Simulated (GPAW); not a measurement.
Records of electronic-structure calculations.

## How the form of the self-energy moves the gap of CaCl2 (1T monolayer)

The cell holds 3 atoms: 1 Ca and 2 Cl. Cell: a = 4.131 Å, b = 4.131 Å, c = 14.200 Å, α = 90.0°, β = 90.0°, γ = 120.0°. Vacuum lies along c.

```
method                           : DFT, PBE, plane waves, PAW (and 3 further levels or steps)
program                          : GPAW 26.7.0
settings of one run              : cutoff 450 eV, GPAW PAW setups 1.2.1 data release, 6×6×1 k-mesh, nbands 351
notes                            : The structure was relaxed with PBE. Bands and cutoff are finite, so the gap is not at the basis limit. The miss can reach some tenths of an eV and take either sign; the mesh is an error of its own. The program warns of a poor linear fit in the extrapolation of some level, so the extrapolated values are rough.
one-shot HSE06                   : 7.469 eV
G0W0, extrapolated in the cutoff : 9.686 eV
one-shot PBE0                    : 8.246 eV
known limits                     : not at the basis limit
```

G0W0, extrapolated in the cutoff: +2.217 eV against one-shot HSE06, at other bands or cutoff, so not like for like. One-shot PBE0: +0.777 eV against one-shot HSE06.

Wall times in the study that this comes from, which may hold more runs than are used here (GPAW, CaCl2, 3 atoms, cutoff 450 eV), on shared hosts:

| run | level | k-mesh | bands | screening cutoff | frequencies | hardware | wall time |
| --- | --- | --- | --- | --- | --- | --- | --- |
| SCF | PBE | 9×9×1 | – | – | – | 8 MPI ranks of Arm Neoverse V2 | 8.3 s |
| states at fixed density | PBE | 6×6×1 | 351 | – | – | 7 MPI ranks of Arm Neoverse V2 | 78 s |
| hybrid levels | HSE06 on PBE | 6×6×1 | – | – | – | 8 MPI ranks of Arm Neoverse V2 | 3.4 s |
| G0W0 | PBE | 6×6×1 | – | 80 eV | full frequency | 8 MPI ranks of Arm Neoverse V2 | 4.5 min |
| hybrid levels | PBE0 on PBE | 6×6×1 | – | – | – | 8 MPI ranks of Arm Neoverse V2 | 3.5 s |

Each time is that of one step. Some steps read the files of earlier runs, which need not all be listed here.

[Paths, hosts, dates, memory and timing lines, banners, echoed tables and standing remarks are left out of the program output.]

[Logs are printed without paths, hosts, clocks, repeated set-up lines and the standing remarks that a program may print on its own settings, such as how far it seeks lower states.]

[Runs of the session that timed out or met a known fault of the program may be left out.]

[Hosts, paths, dates, database ids (printed as entryN), source tags and the programs' standing remarks are cut or masked in the printed files.]
